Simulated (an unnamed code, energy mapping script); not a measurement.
## NaNiCl3 in the perovskite structure: exchange couplings from total energies

How strongly do the moments of NaNiCl3 in the perovskite structure couple under PBEsol+U (5.7 eV)? The plan is to run several orders and fit a Heisenberg model.

Main program and level: unnamed code; PBEsol with U = 5.7 eV on Ni d, ortho-atomic projectors; plane waves, U on orthogonalised atomic orbitals unless named otherwise, collinear spin, no spin–orbit coupling.

Report form: the programs' logs are mostly left out.

In doubt: warnings of the run leave room for a lower electronic state (step 2), so energies may not be the lowest and differences between runs may mislead.

## (1) The starting structure

The structure is cubic, space group Pm-3m (No. 221). Conventional cell: a = 4.770 Å, b = 4.770 Å, c = 4.770 Å, α = 90.00°, β = 90.00°, γ = 90.00°. Nearest to Na lie 12 Cl at 3.37 Å. Ni has 6 Cl at 2.39 Å nearest. Cl has 2 Ni at 2.39 Å and 4 Na at 3.37 Å nearest. Nearest to Cl lie 2 Ni at 2.39 Å and 4 Na at 3.37 Å. perovskite prototype, lattice guessed from radii. Farther neighbours and most contacts between anions are not listed.

Coordinates:

```cif
data_structure
_symmetry_space_group_name_H-M 'P 1'
_symmetry_Int_Tables_number 1
_cell_length_a 6.7463
_cell_length_b 6.7463
_cell_length_c 4.7704
_cell_angle_alpha 90.000
_cell_angle_beta 90.000
_cell_angle_gamma 90.000
_cell_volume 217.11
loop_
_atom_site_label
_atom_site_type_symbol
_atom_site_fract_x
_atom_site_fract_y
_atom_site_fract_z
_atom_site_occupancy
Na1 Na 0.00000 0.50000 0.50000 1
Na2 Na 0.50000 0.00000 0.50000 1
Ni3 Ni 0.00000 0.00000 0.00000 1
Ni4 Ni 0.50000 0.50000 0.00000 1
Cl5 Cl 0.00000 0.00000 0.50000 1
Cl6 Cl 0.50000 0.50000 0.50000 1
Cl7 Cl 0.25000 0.25000 0.00000 1
Cl8 Cl 0.75000 0.75000 0.00000 1
Cl9 Cl 0.25000 0.75000 0.00000 1
Cl10 Cl 0.75000 0.25000 0.00000 1
```

This cell was built for the study (perovskite prototype, lattice guessed from radii), not taken from an experiment; the compound need not form in this structure.

The cell was relaxed beforehand in the unnamed code under PBEsol with U = 5.4 eV on Ni d, ortho-atomic projectors, from parallel moments.

A Hubbard U penalises fractional filling of the shell. It raises the cost of virtual hops to the neighbours, so couplings that rest on such hops usually weaken.

## (2) One set of occupation matrices for all orders

A corrected shell can settle in several orbital fillings. One parallel run, with an occupation width a fifth wider than the orders use, therefore is to supply the occupation matrices. All orders start from them.

Contents of input.yaml:

```yaml
crystal:
  lattice:
    - [4.770378605, 4.770378605, 0.0]
    - [-4.770378605, 4.770378605, 0.0]
    - [0.0, 0.0, 4.770378605]
  atoms:
    - { symbol: Na, position: [0.0, 0.5, 0.5] }
    - { symbol: Na, position: [0.5, 0.0, 0.5] }
    - { symbol: Ni, position: [0.0, 0.0, 0.0], spin: 2.0 }
    - { symbol: Ni, position: [0.5, 0.5, 0.0], spin: 2.0 }
    - { symbol: Cl, position: [0.0, 0.0, 0.5] }
    - { symbol: Cl, position: [0.5, 0.5, 0.5] }
    - { symbol: Cl, position: [0.25, 0.25, 0.0] }
    - { symbol: Cl, position: [0.75, 0.75, 0.0] }
    - { symbol: Cl, position: [0.25, 0.75, 0.0] }
    - { symbol: Cl, position: [0.75, 0.25, 0.0] }
magnetization:
  spin_polarized: true
kpoints:
  mp_grid: { grid: [4, 4, 6] }
hamiltonian:
  xc: pbesol
  hubbard:
    sites: [{ species: Ni, l: d, u_eff: 5.7 }]
    projectors: ortho-atomic
scf:
  occupations: { method: fermi_dirac, width: 0.06 }
output:
  eigenvalues: true
```

Started as:

```sh
dft run input.yaml --threads 4 --pin off --max-ram 8192MiB --backend cpu --events-out ev --progress --plain --runs-dir out
```

Wall time 45 s (4 threads of Arm Neoverse V2, shared host); peak memory 1.8 GiB; 2.8 min of CPU time.

This step gave:

| Property | Result |
| --- | --- |
| final state | ferromagnetic |
| electrons in the corrected shells | 8.315, 8.315 e |
| largest moment | 1.706 μB |

## (3) Run 1 (parallel; cell A, 10 atoms)

Each cell gets its own parallel run on the same mesh, so that most of the mesh error cancels in the differences.

This run holds the same structure in another cell (a 6.746 → 4.770 Å, c 4.770 → 6.746 Å).

Contents of input.yaml:

```yaml
crystal:
  lattice:
    - [0.0, 0.0, 4.770378605]
    - [4.770378605, 4.770378605, 0.0]
    - [-4.770378605, 4.770378605, 0.0]
  atoms:
    - { symbol: Na, position: [0.5, 0.0, 0.5] }
    - { symbol: Na, position: [0.5, 0.5, 0.0] }
    - { symbol: Ni, position: [0.0, 0.0, 0.0], spin: 2.0 }
    - { symbol: Ni, position: [0.0, 0.5, 0.5], spin: 2.0 }
    - { symbol: Cl, position: [0.5, 0.0, 0.0] }
    - { symbol: Cl, position: [0.5, 0.5, 0.5] }
    - { symbol: Cl, position: [0.0, 0.25, 0.25] }
    - { symbol: Cl, position: [0.0, 0.75, 0.75] }
    - { symbol: Cl, position: [0.0, 0.25, 0.75] }
    - { symbol: Cl, position: [0.0, 0.75, 0.25] }
magnetization:
  spin_polarized: true
kpoints:
  mp_grid: { grid: [6, 4, 4] }
hamiltonian:
  xc: pbesol
  hubbard:
    sites:
      - { species: Ni, l: d, u_eff: 5.7 }
      - { site: 2, l: d, u_eff: 5.7, starting_ns: [{ spin: up, occupation_matrix: ni3_major }, { spin: down, occupation_matrix: ni3_minor }] }
      - { site: 3, l: d, u_eff: 5.7, starting_ns: [{ spin: up, occupation_matrix: ni4_major }, { spin: down, occupation_matrix: ni4_minor }] }
    projectors: ortho-atomic
    occupation_matrices:
      ni3_major:
        matrix:
          - [0.996, 0.0, 0.0, 0.0, 0.0]
          - [0.0, 0.998, 0.0, 0.0, 0.0]
          - [0.0, 0.0, 0.998, 0.0, 0.0]
          - [0.0, 0.0, 0.0, 0.996, 0.0]
          - [0.0, 0.0, 0.0, 0.0, 0.998]
      ni3_minor:
        matrix:
          - [0.17, 0.0, 0.0, 0.0, 0.0]
          - [0.0, 0.996, 0.0, 0.0, 0.0]
          - [0.0, 0.0, 0.996, 0.0, 0.0]
          - [0.0, 0.0, 0.0, 0.17, 0.0]
          - [0.0, 0.0, 0.0, 0.0, 0.996]
      ni4_major:
        matrix:
          - [0.996, 0.0, 0.0, 0.0, 0.0]
          - [0.0, 0.998, 0.0, 0.0, 0.0]
          - [0.0, 0.0, 0.998, 0.0, 0.0]
          - [0.0, 0.0, 0.0, 0.996, 0.0]
          - [0.0, 0.0, 0.0, 0.0, 0.998]
      ni4_minor:
        matrix:
          - [0.17, 0.0, 0.0, 0.0, 0.0]
          - [0.0, 0.996, 0.0, 0.0, 0.0]
          - [0.0, 0.0, 0.996, 0.0, 0.0]
          - [0.0, 0.0, 0.0, 0.17, 0.0]
          - [0.0, 0.0, 0.0, 0.0, 0.996]
scf:
  occupations: { method: fermi_dirac, width: 0.05 }
output:
  eigenvalues: true
  write_density: true
  write_potential: true
  elf: true
  volumetric_format: npy
```

The job ended after 18 s (4 threads; peak memory 0.98 GiB; 66 s of CPU time).

Spin moment in the sphere by atom:

```
atom  spin moment in the sphere (μB)
 Na1                            0.00
 Na2                            0.00
 Ni3                            1.71
 Ni4                            1.71
 Cl5                            0.07
 Cl6                            0.07
 Cl7                            0.07
 Cl8                            0.07
 Cl9                            0.07
Cl10                            0.07
```

The run ends ferromagnetic.

Spin density in the ac plane at fractional y = 0.000, with atoms of Na and Ni and Cl within 0.2 Å of it.

Values in e/Å³, 19 rows by 14 columns, each cell a mean:
```
2.6 0.9 0.2 0.0 0.0 0.0 0.0 0.0 0.0 0.0 0.0 0.1 0.4 1.4
0.2 0.0 0.0 0.0 0.0 0.0 0.0 0.0 0.0 0.0 0.0 0.0 0.0 0.1
0.0 0.0 0.0 0.0 0.0 0.0 0.0 0.0 0.0 0.0 0.0 0.0 0.0 0.0
0.0 0.0 0.0 0.0 0.0 0.0 0.0 0.0 0.0 0.0 0.0 0.0 0.0 0.0
0.0 0.0 0.0 0.0 0.0 0.0 0.0 0.0 0.0 0.0 0.0 0.0 0.0 0.0
0.0 0.0 0.0 0.0 0.0 0.0 0.0 0.0 0.0 0.0 0.0 0.0 0.0 0.0
0.0 0.0 0.0 0.0 0.0 0.0 0.0 0.0 0.0 0.0 0.0 0.0 0.0 0.0
0.0 0.0 0.0 0.0 0.0 0.0 0.0 0.0 0.0 0.0 0.0 0.0 0.0 0.0
0.0 0.0 0.0 0.0 0.0 0.0 0.0 0.0 0.0 0.0 0.0 0.0 0.0 0.0
0.0 0.0 0.0 0.0 0.0 0.0 0.0 0.0 0.0 0.0 0.0 0.0 0.0 0.0
0.0 0.0 0.0 0.0 0.0 0.0 0.0 0.0 0.0 0.0 0.0 0.0 0.0 0.0
0.0 0.0 0.0 0.0 0.0 0.0 0.0 0.0 0.0 0.0 0.0 0.0 0.0 0.0
0.0 0.0 0.0 0.0 0.0 0.0 0.0 0.0 0.0 0.0 0.0 0.0 0.0 0.0
0.0 0.0 0.0 0.0 0.0 0.0 0.0 0.0 0.0 0.0 0.0 0.0 0.0 0.0
0.0 0.0 0.0 0.0 0.0 0.0 0.0 0.0 0.0 0.0 0.0 0.0 0.0 0.0
0.0 0.0 0.0 0.0 0.0 0.0 0.0 0.0 0.0 0.0 0.0 0.0 0.0 0.0
0.1 0.0 0.0 0.0 0.0 0.0 0.0 0.0 0.0 0.0 0.0 0.0 0.0 0.0
1.1 0.3 0.1 0.0 0.0 0.0 0.0 0.0 0.0 0.0 0.0 0.0 0.1 0.5
5.1 2.1 0.5 0.0 0.0 0.0 0.0 0.0 0.1 0.0 0.0 0.1 0.9 3.2
```
Columns run along a (4.8 Å), rows up along c (6.7 Å). Atoms in or near the plane, at fractional coordinates: Na at (0.50, 0.50), Ni at (0.00, 0.00), Cl at (0.50, 0.00).

ELF in the ac plane at fractional y = 0.000, with atoms of Na and Ni and Cl within 0.2 Å of it. It is the smooth field of the valence electrons, not physical close to the nuclei.

Values, 19 rows by 14 columns, each cell a mean:
```
0.55 0.39 0.16 0.22 0.73 0.82 0.67 0.55 0.75 0.82 0.54 0.13 0.24 0.48
0.32 0.29 0.16 0.19 0.61 0.83 0.86 0.85 0.85 0.78 0.41 0.13 0.22 0.32
0.15 0.15 0.11 0.11 0.37 0.70 0.83 0.86 0.80 0.59 0.22 0.10 0.13 0.15
0.09 0.09 0.07 0.05 0.13 0.39 0.63 0.69 0.55 0.27 0.07 0.05 0.08 0.09
0.07 0.06 0.05 0.03 0.03 0.09 0.20 0.24 0.16 0.06 0.03 0.04 0.05 0.07
0.05 0.05 0.04 0.02 0.01 0.01 0.01 0.01 0.01 0.01 0.02 0.03 0.04 0.05
0.04 0.04 0.03 0.01 0.01 0.04 0.14 0.18 0.10 0.02 0.01 0.02 0.03 0.04
0.02 0.02 0.02 0.01 0.04 0.31 0.54 0.57 0.47 0.18 0.01 0.01 0.02 0.02
0.01 0.01 0.01 0.00 0.17 0.55 0.52 0.41 0.58 0.43 0.04 0.01 0.01 0.01
0.01 0.01 0.01 0.00 0.21 0.57 0.43 0.27 0.54 0.48 0.06 0.00 0.01 0.01
0.02 0.02 0.01 0.01 0.09 0.45 0.59 0.57 0.58 0.30 0.02 0.01 0.01 0.02
0.03 0.03 0.02 0.01 0.01 0.12 0.32 0.38 0.25 0.06 0.01 0.02 0.03 0.03
0.05 0.04 0.03 0.02 0.01 0.01 0.02 0.03 0.01 0.01 0.01 0.03 0.04 0.05
0.06 0.06 0.04 0.03 0.02 0.03 0.06 0.07 0.05 0.03 0.02 0.03 0.05 0.06
0.09 0.07 0.05 0.04 0.07 0.23 0.46 0.52 0.38 0.15 0.04 0.04 0.06 0.08
0.11 0.11 0.09 0.08 0.26 0.59 0.78 0.81 0.72 0.46 0.14 0.08 0.10 0.11
0.24 0.22 0.14 0.16 0.52 0.79 0.87 0.88 0.85 0.72 0.33 0.12 0.18 0.24
0.45 0.36 0.17 0.21 0.69 0.83 0.78 0.73 0.82 0.81 0.49 0.13 0.25 0.41
0.66 0.40 0.14 0.23 0.75 0.80 0.52 0.32 0.66 0.82 0.56 0.12 0.23 0.53
```
Columns run along a (4.8 Å), rows up along c (6.7 Å). Atoms in or near the plane, at fractional coordinates: Na at (0.50, 0.50), Ni at (0.00, 0.00), Cl at (0.50, 0.00).

## (4) Compensated +− start in cell A (10 atoms)

This order reverses 4 of the 6 neighbours at 4.77 Å, counted for an average magnetic atom.

Changes to input.yaml since step 3:

```diff
@@ -9,3 +9,3 @@
     - { symbol: Ni, position: [0.0, 0.0, 0.0], spin: 2.0 }
-    - { symbol: Ni, position: [0.0, 0.5, 0.5], spin: 2.0 }
+    - { symbol: Ni, position: [0.0, 0.5, 0.5], spin: -2.0 }
     - { symbol: Cl, position: [0.5, 0.0, 0.0] }
@@ -26,3 +26,3 @@
       - { site: 2, l: d, u_eff: 5.7, starting_ns: [{ spin: up, occupation_matrix: ni3_major }, { spin: down, occupation_matrix: ni3_minor }] }
-      - { site: 3, l: d, u_eff: 5.7, starting_ns: [{ spin: up, occupation_matrix: ni4_major }, { spin: down, occupation_matrix: ni4_minor }] }
+      - { site: 3, l: d, u_eff: 5.7, starting_ns: [{ spin: up, occupation_matrix: ni4_minor }, { spin: down, occupation_matrix: ni4_major }] }
     projectors: ortho-atomic
```

It took 8.2 s on 4 threads; peak memory 0.91 GiB; 30 s of CPU time.

Spin moment in the sphere by atom:

```
atom  spin moment in the sphere (μB)
 Na1                            0.00
 Na2                            0.00
 Ni3                            1.61
 Ni4                           -1.61
 Cl5                            0.05
 Cl6                           -0.05
 Cl7                            0.00
 Cl8                            0.00
 Cl9                            0.00
Cl10                            0.00
```

The run ends antiferromagnetic, 126.59 meV a magnetic atom below the parallel order of its cell.

Spin density in the ac plane at fractional y = 0.000, with atoms of Na and Ni and Cl within 0.2 Å of it.

Ten even steps from '0' (0.0 e/Å³) to '9' (4.9 e/Å³), each cell a mean:
```
51000000000002
00000000000000
00000000000000
00000000000000
00000000000000
00000000000000
00000000000000
00000000000000
00000000000000
00000000000000
00000000000000
00000000000000
00000000000000
00000000000000
00000000000000
00000000000000
00000000000000
20000000000000
94000000000016
```
Columns run along a (4.8 Å), rows up along c (6.7 Å). Atoms in or near the plane, at fractional coordinates: Na at (0.50, 0.50), Ni at (0.00, 0.00), Cl at (0.50, 0.00).

ELF in the ac plane at fractional y = 0.000, with atoms of Na and Ni and Cl within 0.2 Å of it. It is the smooth field of the valence electrons, not physical close to the nuclei.

Ten even steps from '0' (0.00) to '9' (0.88), each cell a mean:
```
64128976896125
33126999984123
11114799962111
10001477630000
00000122100000
00000000000000
00000012100000
00000366510000
00001654640000
00002643650000
00000566630000
00000134200000
00000000000000
00000000000000
00000255410000
11002689851011
22115999983112
54127988995124
74128953796126
```
Columns run along a (4.8 Å), rows up along c (6.7 Å). Atoms in or near the plane, at fractional coordinates: Na at (0.50, 0.50), Ni at (0.00, 0.00), Cl at (0.50, 0.00).

## (5) The fit

Each energy difference is a sum of couplings weighted by the pairs that the order reverses. A few near shells are fitted to the differences by least squares. Energies are those extrapolated to zero occupation width, not the free energies F.

The orders side by side; each is measured from the parallel order in the same cell and on the same mesh:

```
         order  atoms  energy (meV a magnetic atom)  moments (μB)  moments kept as typed  opposed neighbours at 4.77 Å
      parallel     10                          0.00          1.71                    yes                             0
compensated +−     10                       -126.59          1.61                    yes                             4
```

Couplings from the energies, with E = −Σ J e·e over ordered pairs:

```
 pair  distance (Å)  neighbours  J (meV)
Ni–Ni          4.77           6    -15.8
```

Limits of this fit: with one coupling alone, temperatures are a scale of energy; one energy difference fixes this value, which holds the part of every shell that the order reverses.

In mean field these couplings order at 735 K.

## (6) Monte Carlo

Mean field ignores fluctuations and overstates the ordering temperature, so the model is also sampled. The heat capacity peaks where order sets in.

Classical unit spins with these couplings on 10×6×6 copies of a cell that holds the lowest order (720 spins), heat-bath sweeps, cooled from random directions, 1500 sweeps to settle and 4500 measured at each temperature, averaged over 4 runs.

```
T (K)  order along the lowest pattern  net moment  heat capacity (k_B a spin)
 88.1                            0.01        0.01                        1.02
  151                            0.02        0.01                        1.13
  245                            0.02        0.01                        1.16
  307                            0.02        0.01                        1.32
  370                            0.03        0.02                        1.45
  464                            0.03        0.02                        1.94
  495                            0.03        0.02                        2.10
  526                            0.03        0.02                        2.16
  589                            0.04        0.02                        0.96
  652                            0.04        0.02                        0.56
  745                            0.04        0.02                        0.36
  808                            0.04        0.02                        0.27
```

The smoothed heat capacity peaks at 500 K. The order column follows one pattern alone; equivalent domains or another pattern share the rest.

## (7) What came out

```yaml
lowest_order_tried: compensated +−
largest_fitted_value_ni_ni_at_4p77_a: -15.8 meV
ordering_temperature_mean_field: 735 K
heat_capacity_peak_monte_carlo: 500 K
```

**Reading.** Of the orders tried, NaNiCl3 in the perovskite structure prefers the order “compensated +−” under PBEsol+U (5.7 eV), with 4 of 6 neighbours at 4.77 Å opposed. Orders that were not tried, spirals among them, may lie lower. The model's best pattern is not among the orders that were run. The one fitted coupling is the Ni–Ni pair at 4.77 Å, antiferromagnetic at -16 meV, across a ligand at about 180°. It also takes up the part of reversed shells that are not fitted, so neither its size nor its rank as a single path is established. The orders also reverse pairs at 6.75 Å, which are not fitted, so the fitted values hold their part too. No fitted order reverses the pairs at 8.26 and 9.54 Å, so their coupling is unknown and is set to zero in the model. 1 energy difference fixes 1 coupling with none to spare, so the fit tests nothing. In the fitted orders moments change by up to 5.7 % against the parallel run of the same cell, so the mapping is rough. Monte Carlo puts the peak at 0.68 of the mean-field temperature, since mean field leaves out fluctuations. In tests on simple cubic and body-centred models such peaks lay 5 to 6 % under the bulk value. On cooling, the order along the one computed pattern stays at or under 0.04: the model settles in an equivalent domain, a degenerate mixture or another order. With one coupling alone these temperatures are a scale of energy; further couplings, frustrating ones above all, would move them. The cell was built from a prototype and relaxed; a distortion that needs a larger cell, or another structure that the compound may prefer, is not captured.

[Logs and program files are shortened in this print: banners, set-up blocks, solver, clock and traceback lines can be left out without a mark of their own.]

[Logs are printed without paths, hosts, clocks, repeated set-up lines and the standing remarks that a program may print on its own settings, such as how far it seeks lower states.]

[Hosts, paths, dates, database ids (printed as entryN), source tags and the programs' standing remarks are cut or masked in the printed files.]

[Where a cell is said to come from a database of computed structures, the database is the Materials Project.]
